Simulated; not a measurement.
# Sb (R-3m, 2 atoms in the cell) under biaxial strain in the (0001) plane, that of a and b, part 2 of 3

Aim: how do the optical modes of Sb (R-3m, 2 atoms in the cell) shift and split under this strain?

DFT LDA, scalar-relativistic, plane waves, PAW; PAW set soft_1.

So far: Starting point; Relaxation.

### 3. Tight relaxation

Phonons need small forces and stress, so the relaxation is finished with tight tolerances on 12×12×12 k points.

Input file input.yaml:

```yaml
crystal:
  lattice:
    - [2.1472471412, 1.239713715, 3.6544875606]
    - [-2.1472471412, 1.239713715, 3.6544875606]
    - [0.0, -2.4794274299, 3.6544875606]
  atoms:
    - { symbol: Sb, position: [0.2358739068, 0.2358739068, 0.2358739068] }
    - { symbol: Sb, position: [0.7641260932, 0.7641260932, 0.7641260932] }
kpoints:
  mp_grid: { grid: [12, 12, 12] }
hamiltonian:
  xc: lda
  pseudopotentials: { kind: paw, paw: { folder: soft_1 }, xc_functional: pbe }
scf:
  occupations: { method: methfessel_paxton, width: 0.2 }
output:
  forces: true
  stress: true
  eigenvalues: true
relax:
  adjacent_minimum: "off"
  f_tol: 0.001
  max_steps: 60
  cell: { stress_tol: 0.01 }
```

Run with:

```console
dft run input.yaml --threads 4 --pin off --max-ram 10240MiB --backend cpu --events-out ev --progress --plain --runs-dir out
```

Numbers of over 12 decimals in the logs are rounded to 6 here.

What it wrote:

```text
[...]
Crystal: 2 atoms, lattice volume = 58.369 Å³
Basis set: ecut = 420 eV, 1153 PW (Γ)
Bands: 19, of which v1, the nominal top of the filled ones, is band 15 counted from 1 (14 counted from 0)
Symmetry: 12 space group operations
[...]
k-points: 189 of 1728
[...]
k-point 188: bands = [... 11 lower, 1.1847, 9.1858, 9.1858, 9.9779, 10.4032, 10.4032, 11.4000, 17.8341]
--- Relaxed structure (3 steps of the walk, 3 accepted, 1 SCFs on fresh bases) ---
[...]
cell:  # Å, volume = 58.3919 Å³
    - [2.147724, 1.239989, 3.654304]
    - [-2.147724, 1.239989, 3.654304]
    - [0, -2.479978, 3.654304]
  atoms:
    - { symbol: Sb, position: [0.235812, 0.235812, 0.235812] }
    - { symbol: Sb, position: [0.764188, 0.764188, 0.764188] }
[key lines of the parts left out:]
SCF converged after 7 iterations
Free energy (F): -12671.767921 eV
Fermi energy:    10.434636 eV
P = ⅓ Tr σ = -0.0009 GPa (-0.009 kbar)
```

Wall time 25 s (4 threads of Intel Xeon at 2.50GHz (Skylake/Cascade Lake), shared host); peak memory 0.51 GiB; 92 s of CPU time.

Little changed from the start: no atom moved by 0.005 Å and no cell edge by 0.1 %.

Numbers from this step:

```
pressure        : -8.60e-4 GPa
volume per atom : 29.20 Å³
```

The largest force component left is 0.32 meV/Å and the pressure is -0.001 GPa, within the tolerances set. The cell now holds 29.20 Å³/atom.

### 4. Modes at rest

The force constants come from the linear response of the density to a displacement.

The modes at rest are the reference of the series.

input.yaml, the sections that differ from step 3:

```yaml
crystal:
  lattice:
    - [2.1477240465, 1.2399890564, 3.6543040137]
    - [-2.1477240465, 1.2399890564, 3.6543040137]
    - [0.0, -2.4799781127, 3.6543040137]
  atoms:
    - { symbol: Sb, position: [0.2358116615, 0.2358116615, 0.2358116615] }
    - { symbol: Sb, position: [0.7641883385, 0.7641883385, 0.7641883385] }
output:
  eigenvalues: true
phonons:
  method: dfpt
# kpoints, hamiltonian, scf: as in step 3
# relax: removed
```

What it wrote:

```text
[...]
Crystal: 2 atoms, lattice volume = 58.392 Å³
Basis set: ecut = 420 eV, 1153 PW (Γ), exchange–correlation on 60×60×60 points (8 copies of the dense FFT grid, shifted against one another)
Bands: 19, of which v1, the nominal top of the filled ones, is band 15 counted from 1 (14 counted from 0)
Symmetry: 12 space group operations
k-points: 476 of 1728 (irreducible under 2 space group operations, time reversal used)
[...]
SCF iter   1: F=—  HF=-12671.795154 eV  |F-HF|=—  |Δ(HF+E_count)|=         —  Δρ=1.50e-2  dr2=1.07e-1  ethr=3.10e-3  ⟨swp⟩=6.0  Hψ=48203  notcnv=0
[...]
SCF iter  11: F=-12671.767921 eV  HF=-12671.767921 eV  |F-HF|=9.09e-12  |Δ(HF+E_count)|=  3.64e-12  S|Δr|=    0.00e0  Δρ=5.94e-8  dr2=2.25e-12  ethr=1.00e-12  ⟨swp⟩=5.3  Hψ=39039  notcnv=0
SCF 1 converged in 11 iterations: F = -12671.767921 eV  dr2 = 2.25e-12
[...]
DFPT response loops at Γ: preconditioner auto → Kerker (q_TF=auto, 2.442 Å⁻¹) (partly filled bands, converged f_vac=0.000); β = 1.00, the filter's whole step (`scf.mixing.beta` (0.50) is not read by the response loops under this deck's `scf.mixing.preconditioner`; to damp them name `kerker` or `kerker_dos`, under which they read `scf.mixing.beta`, and type it under 1.00, their step now; both keys bind the ground state too); Broyden in place of MSR1
SCF converged after 11 iterations
[...]
Free energy (F): -12671.767921 eV
[...]
Internal energy: -12671.770317 eV  (E = F + TS)
E sigma→0 (E₀):  -12671.768520 eV
Entropy (-TS):   0.002396 eV (1.198 meV/atom)
Fermi energy:    10.434635 eV
[...]
--- Band table (eV; the first three rows and the last of 476) ---
  k-point 0: bands = [... 11 lower, 5.7020, 8.4766, 8.6096, 8.6096, 12.8161, 13.3041, 13.3041, 15.5267]
  k-point 1: bands = [... 11 lower, 5.3145, 8.4986, 8.6013, 8.8005, 12.7213, 13.0770, 13.0776, 15.2116]
  k-point 2: bands = [... 11 lower, 4.4305, 8.5196, 8.5862, 9.1720, 12.3473, 12.5164, 12.5379, 15.0543]
  k-point 475: bands = [... 11 lower, 1.1847, 9.1858, 9.1858, 9.9779, 10.4032, 10.4032, 11.4000, 17.8341]
--- Phonons (Γ-DFPT): 2 representative perturbations + reference, on 476 of 1728 k-points (Σ response iterations 6) ---
  k mesh reduced under 2 symmetry operations, with k and −k counted as one. Each operation leaves every solved perturbation unchanged. A smaller set is not used because it would not reduce the number of displacements times k-points to solve
  ASR residual: 3.341e-5 → 0.000e0 eV/Å²; symmetrization residual: 1.572e-5 eV/Å²
  ASR residual per site (eV/Å²): 3.34e-5 3.34e-5
  Γ frequencies (cm⁻¹): 0.00 0.00 0.00 91.14 91.14 142.51
  non-analytic LO–TO correction: not included (Born effective charges unavailable; polar crystals: no LO–TO splitting at Γ)
```

The job ended after 84 s (4 threads; peak memory 1.6 GiB).

Numbers from this step:

| Item | Value |
| --- | --- |
| sum-rule residual before enforcement | 3.34e-5 eV/Å² |
| point group | -3m |
| highest optical mode at the zone centre (no LO-TO term) | 142.5 cm⁻¹ |
| lowest optical zone-centre mode | 91.14 cm⁻¹ |

Patterns of degenerate modes are one choice out of their space. Modes at Γ:

| mode | frequency (cm⁻¹) | symmetry |
| --- | --- | --- |
| 1 | 0.0 | acoustic |
| 2 | 0.0 | acoustic |
| 3 | 0.0 | acoustic |
| 4 | 91.1 | Eg |
| 5 | 91.1 | Eg |
| 6 | 142.5 | A1g |

Displacements in mode 5 (91.1 cm⁻¹), the largest set to 1:
```
Sb1  0.00  1.00  0.00
Sb2  0.00 -1.00  0.00
```

Displacements in mode 6 (142.5 cm⁻¹), the largest set to 1:
```
Sb1  0.00  0.00  1.00
Sb2  0.00  0.00 -1.00
```

Before it was imposed, the acoustic sum rule was missed by 3.3e-5 eV/Å². Small misses are needed for a sound result but don't prove that mesh and cutoff are converged. The lowest optical mode is real, 91.1 cm⁻¹.

### 5. Relaxation of a member: biaxial strain of +4 % in the (0001) plane, that of a and b

The cell takes a biaxial strain of +4 % in the (0001) plane, that of a and b. The strained lengths are held, while the rest of the cell and the atoms relax.

input.yaml, the sections that differ from step 4:

```yaml
crystal:
  lattice:
    - [2.2336330083, 1.2895886187, 3.5450682227]
    - [-2.2336330083, 1.2895886187, 3.5450682227]
    - [0.0, -2.5791772373, 3.5450682228]
  atoms:
    - { symbol: Sb, position: [0.235612758, 0.235612758, 0.235612758] }
    - { symbol: Sb, position: [0.764387242, 0.764387242, 0.764387242] }
  conventional_axes: [[1, -1, 0], [0, 1, -1], [1, 1, 1]]
output:
  forces: true
  stress: true
  eigenvalues: true
relax:
  adjacent_minimum: "off"
  f_tol: 0.001
  max_steps: 60
  cell: { stress_tol: 0.01, fix: [a, b, gamma] }
# kpoints, hamiltonian, scf: as in step 4
# phonons: removed
```

What it wrote:

```text
[...]
Crystal: 2 atoms, lattice volume = 61.269 Å³
Basis set: ecut = 420 eV, 1229 PW (Γ)
Bands: 19, of which v1, the nominal top of the filled ones, is band 15 counted from 1 (14 counted from 0)
Symmetry: 12 space group operations
[...]
k-points: 189 of 1728
[...]
k-point 188: bands = [... 11 lower, 0.8957, 8.3639, 8.3639, 8.8082, 9.4973, 9.4973, 10.3006, 17.5102]
--- Relaxed structure (5 steps of the walk, 5 accepted, 1 SCFs on fresh bases) ---
[...]
cell:  # Å, volume = 60.6191 Å³
    - [2.233633, 1.289589, 3.507482]
    - [-2.233633, 1.289589, 3.507482]
    - [0, -2.579177, 3.507482]
  atoms:
    - { symbol: Sb, position: [0.235608, 0.235608, 0.235608] }
    - { symbol: Sb, position: [0.764392, 0.764392, 0.764392] }
[key lines of the parts left out:]
SCF converged after 6 iterations
Free energy (F): -12671.708664 eV
Fermi energy:    9.625210 eV
P = ⅓ Tr σ = -2.5914 GPa (-25.914 kbar)
```

Elapsed: 41 s, on 4 threads; peak memory 0.51 GiB.

Relaxation path:

```csv
step,energy less that of the first step (eV),largest force component (eV/Å),pressure (GPa),volume (Å³)
1,0.0000,0.0524,-3.05,61.27
2,-0.0008,0.0699,-2.40,60.59
3,-0.0014,0.0156,-2.63,60.77
4,-0.0015,0.0032,-2.59,60.63
5,-0.0015,0.0000,-2.59,60.62
6*,-0.0014,0.0000,-2.59,60.62
```

Relaxation steps marked * repeat the geometry before them on a plane-wave basis chosen anew for their cell, so energy and pressure can jump there.

The run keeps the 12 symmetry operations that it works with, so distortions that break them were not tested.

```
conventional cell, symmetrised  before   after  change
                         a (Å)   4.467   4.467  -0.0 %
                         b (Å)   4.467   4.467  -0.0 %
                         c (Å)  10.635  10.522  -1.1 %
              volume (Å³/atom)   30.63   30.31  -1.1 %
```

The relaxed structure:

```xyz
2
Lattice="2.2336 1.2896 3.5075 -2.2336 1.2896 3.5075 0.0000 -2.5792 3.5075" Properties=species:S:1:pos:R:3 pbc="T T T"
Sb    0.0000    0.0000    2.4792
Sb    0.0000    0.0000    8.0433
```

This step gave:

- pressure: -2.591 GPa
- volume per atom: 30.31 Å³

The largest force component left is 0.0089 meV/Å.

### 6. Zone-centre modes of the member: biaxial strain of +4 % in the (0001) plane, that of a and b

The zone-centre modes follow for biaxial strain of +4 % in the (0001) plane, that of a and b.

input.yaml, the sections that differ from step 5:

```yaml
crystal:
  lattice:
    - [2.2336330083, 1.2895886187, 3.5074818054]
    - [-2.2336330083, 1.2895886187, 3.5074818054]
    - [0.0, -2.5791772372, 3.5074818055]
  atoms:
    - { symbol: Sb, position: [0.235608253, 0.235608253, 0.235608253] }
    - { symbol: Sb, position: [0.764391747, 0.764391747, 0.764391747] }
output:
  eigenvalues: true
phonons:
  method: dfpt
# kpoints, hamiltonian, scf: as in step 5
# relax: removed
```

What it wrote:

```text
[...]
Crystal: 2 atoms, lattice volume = 60.619 Å³
Basis set: ecut = 420 eV, 1205 PW (Γ), exchange–correlation on 60×60×60 points (8 copies of the dense FFT grid, shifted against one another)
Bands: 19, of which v1, the nominal top of the filled ones, is band 15 counted from 1 (14 counted from 0)
Symmetry: 12 space group operations
k-points: 476 of 1728 (irreducible under 2 space group operations, time reversal used)
[...]
SCF iter   1: F=—  HF=-12671.732870 eV  |F-HF|=—  |Δ(HF+E_count)|=         —  Δρ=1.39e-2  dr2=9.55e-2  ethr=3.10e-3  ⟨swp⟩=6.0  Hψ=47351  notcnv=0
[...]
SCF iter  11: F=-12671.708665 eV  HF=-12671.708665 eV  |F-HF|=1.09e-11  |Δ(HF+E_count)|=  1.82e-12  S|Δr|=    0.00e0  Δρ=4.67e-8  dr2=9.23e-13  ethr=1.00e-12  ⟨swp⟩=6.0  Hψ=36751  notcnv=0
SCF 1 converged in 11 iterations: F = -12671.708665 eV  dr2 = 9.23e-13
[...]
SCF converged after 11 iterations
[...]
Free energy (F): -12671.708665 eV
[...]
Internal energy: -12671.710167 eV  (E = F + TS)
E sigma→0 (E₀):  -12671.709040 eV
Entropy (-TS):   0.001503 eV (0.751 meV/atom)
Fermi energy:    9.625210 eV
[...]
--- Band table (eV; the first three rows and the last of 476) ---
  k-point 0: bands = [... 11 lower, 4.8880, 7.8217, 7.8217, 8.5391, 12.1961, 12.7316, 12.7316, 14.6512]
  k-point 1: bands = [... 11 lower, 4.5235, 7.8304, 8.0372, 8.5449, 12.0309, 12.5087, 12.5479, 14.5346]
  k-point 2: bands = [... 11 lower, 3.6920, 7.8611, 8.3826, 8.6217, 11.5878, 11.9469, 12.0965, 14.4833]
  k-point 475: bands = [... 11 lower, 0.8957, 8.3639, 8.3639, 8.8082, 9.4973, 9.4973, 10.3006, 17.5102]
[...]
ASR residual: 3.887e-5 → 0.000e0 eV/Å²; symmetrization residual: 7.776e-6 eV/Å²
  ASR residual per site (eV/Å²): 3.89e-5 3.89e-5
  Γ frequencies (cm⁻¹): 0.00 0.00 0.00 41.25 41.25 126.19
[...]
```

It took 86 s on 4 threads; peak memory 1.6 GiB.

Numbers from this step:

| Item | Value |
| --- | --- |
| sum-rule residual before enforcement | 3.89e-5 eV/Å² |
| highest optical mode at the zone centre (no LO-TO term) | 126.2 cm⁻¹ |
| lowest optical zone-centre mode | 41.25 cm⁻¹ |

Patterns of degenerate modes are one choice out of their space. Modes at Γ:

| mode | frequency (cm⁻¹) | symmetry |
| --- | --- | --- |
| 1 | 0.0 | acoustic |
| 2 | 0.0 | acoustic |
| 3 | 0.0 | acoustic |
| 4 | 41.2 | Eg |
| 5 | 41.2 | Eg |
| 6 | 126.2 | A1g |

Displacements in mode 5 (41.2 cm⁻¹), the largest set to 1:
```
Sb1  0.00 -1.00  0.00
Sb2  0.00  1.00  0.00
```

Displacements in mode 6 (126.2 cm⁻¹), the largest set to 1:
```
Sb1  0.00  0.00  1.00
Sb2  0.00  0.00 -1.00
```

The lowest optical mode is real, 41.2 cm⁻¹, and the highest lies at 126.2 cm⁻¹.

For the highest optical mode at the zone centre (no LO-TO term), step 4 gave 143 cm⁻¹; this run, with strain 4 %, gives 126 cm⁻¹ (-11 %).

### 7. A member of the series: biaxial strain of -4 % in the (0001) plane, that of a and b

The cell takes a biaxial strain of -4 % in the (0001) plane, that of a and b. The strained lengths are held, while the rest of the cell and the atoms relax.

input.yaml, the sections that differ from step 6:

```yaml
crystal:
  lattice:
    - [2.0618150845, 1.1903894941, 3.7842208351]
    - [-2.0618150845, 1.1903894941, 3.7842208351]
    - [0.0, -2.3807789882, 3.7842208351]
  atoms:
    - { symbol: Sb, position: [0.2367987772, 0.2367987772, 0.2367987772] }
    - { symbol: Sb, position: [0.7632012228, 0.7632012228, 0.7632012228] }
  conventional_axes: [[1, -1, 0], [0, 1, -1], [1, 1, 1]]
output:
  forces: true
  stress: true
  eigenvalues: true
relax:
  adjacent_minimum: "off"
  f_tol: 0.001
  max_steps: 60
  cell: { stress_tol: 0.01, fix: [a, b, gamma] }
# kpoints, hamiltonian, scf: as in step 6
# phonons: removed
```

What it wrote:

```text
[...]
Crystal: 2 atoms, lattice volume = 55.727 Å³
Basis set: ecut = 420 eV, 1099 PW (Γ)
Bands: 19, of which v1, the nominal top of the filled ones, is band 15 counted from 1 (14 counted from 0)
Symmetry: 12 space group operations
[...]
k-points: 189 of 1728
[...]
k-point 188: bands = [... 11 lower, 1.3229, 10.1436, 10.1436, 11.3093, 11.3348, 11.3348, 12.4723, 18.0724]
--- Relaxed structure (5 steps of the walk, 5 accepted, 1 SCFs on fresh bases) ---
[...]
cell:  # Å, volume = 56.4710 Å³
    - [2.061815, 1.190389, 3.834734]
    - [-2.061815, 1.190389, 3.834734]
    - [0, -2.380779, 3.834734]
  atoms:
    - { symbol: Sb, position: [0.237192, 0.237192, 0.237192] }
    - { symbol: Sb, position: [0.762808, 0.762808, 0.762808] }
[key lines of the parts left out:]
SCF converged after 7 iterations
Free energy (F): -12671.718828 eV
Fermi energy:    10.907924 eV
P = ⅓ Tr σ = 2.0013 GPa (20.013 kbar)
```

Wall time 36 s (4 threads); peak memory 0.5 GiB; 2.1 min of CPU time.

(Continued in part 3 of 3.)

[Logs are printed without paths, hosts, clocks, repeated set-up lines and the standing remarks that a program may print on its own settings, such as how far it seeks lower states.]

[Hosts, paths, dates, database ids (printed as entryN), source tags and the programs' standing remarks are cut or masked in the printed files.]
